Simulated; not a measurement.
# Calculated records

```
! title: Simulated STM of Rh(110)-(2x1)-Mn, hollow site
! method: plane-wave DFT, LDA, built-in PAW; Tersoff-Hamann images (and 1 further level or step)
! program: unnamed code
! settings of one run: cutoff 420 eV, 16×12×1 k-mesh, Fermi-Dirac occupations, smearing width 0.05 eV, collinear spin, surface Rh(110)-(2x1)-Mn, hollow site, biases (-0.1, -0.5, -1, 0.1, 0.5, 1) V, heights (3, 5) Å, PAW set soft 2, starting moments 0 0 0 0 0 0 0 0 0 0 3.5 μB
! cost: 4 runs, 14 min in all on 4 threads of Intel Xeon Platinum 8375C at 2.90GHz (Ice Lake), shared host (the runs of this entry)
! notes: The run is spin-polarised, with a total moment of 3.36 μB a cell (absolute 4.66). The program’s warnings: xc potential rough in thin density. Windows of 0.1 eV or less hold few states of the mesh, so their images are sensitive to sampling. The in-plane cell was held at the value typed in, not relaxed. Spin-orbit coupling is left out, which matters for the bands of elements this heavy.
! work function: 4.22 eV
! filled states, sample bias -0.1 V, setpoint the mean density at 3 Å: corrugation 0.64 Å, highest over Mn
! filled states, sample bias -0.1 V, setpoint the mean density at 5 Å: corrugation 0.26 Å, highest over Mn
! filled states, sample bias -0.5 V, setpoint the mean density at 3 Å: corrugation 0.63 Å, highest over Mn
! filled states, sample bias -0.5 V, setpoint the mean density at 5 Å: corrugation 0.25 Å, highest over Mn
! filled states, sample bias -1 V, setpoint the mean density at 3 Å: corrugation 0.59 Å, highest over Mn
! filled states, sample bias -1 V, setpoint the mean density at 5 Å: corrugation 0.25 Å, highest over Mn
! empty states, sample bias +0.1 V, setpoint the mean density at 3 Å: corrugation 0.78 Å, highest over Mn
! empty states, sample bias +0.1 V, setpoint the mean density at 5 Å: corrugation 0.31 Å, highest over Mn
! empty states, sample bias +0.5 V, setpoint the mean density at 3 Å: corrugation 0.92 Å, highest over Mn
! empty states, sample bias +0.5 V, setpoint the mean density at 5 Å: corrugation 0.45 Å, highest over Mn
! empty states, sample bias +1 V, setpoint the mean density at 3 Å: corrugation 0.80 Å, highest over Mn
! empty states, sample bias +1 V, setpoint the mean density at 5 Å: corrugation 0.39 Å, highest over Mn
CELL_PARAMETERS angstrom
3.80000 0.00000 0.00000
0.00000 5.37401 0.00000
0.00000 0.00000 24.04642
ATOMIC_POSITIONS crystal
Rh 0.00000 0.00000 0.35348
Rh 0.00000 0.50000 0.35348
Rh 0.50000 0.25000 0.40935
Rh 0.50000 0.75000 0.40935
Rh 0.00000 0.99919 0.46018
Rh 0.00000 0.50081 0.46018
Rh 0.50000 0.25000 0.51751
Rh 0.50000 0.75000 0.52037
Rh 0.00000 0.00090 0.56928
Rh 0.00000 0.49910 0.56928
Mn 0.50000 0.25000 0.61637
```

[Logs are printed without paths, hosts, clocks, repeated set-up lines and the standing remarks that a program may print on its own settings, such as how far it seeks lower states.]

[Hosts, paths, dates, database ids (printed as entryN), source tags and the programs' standing remarks are cut or masked in the printed files.]
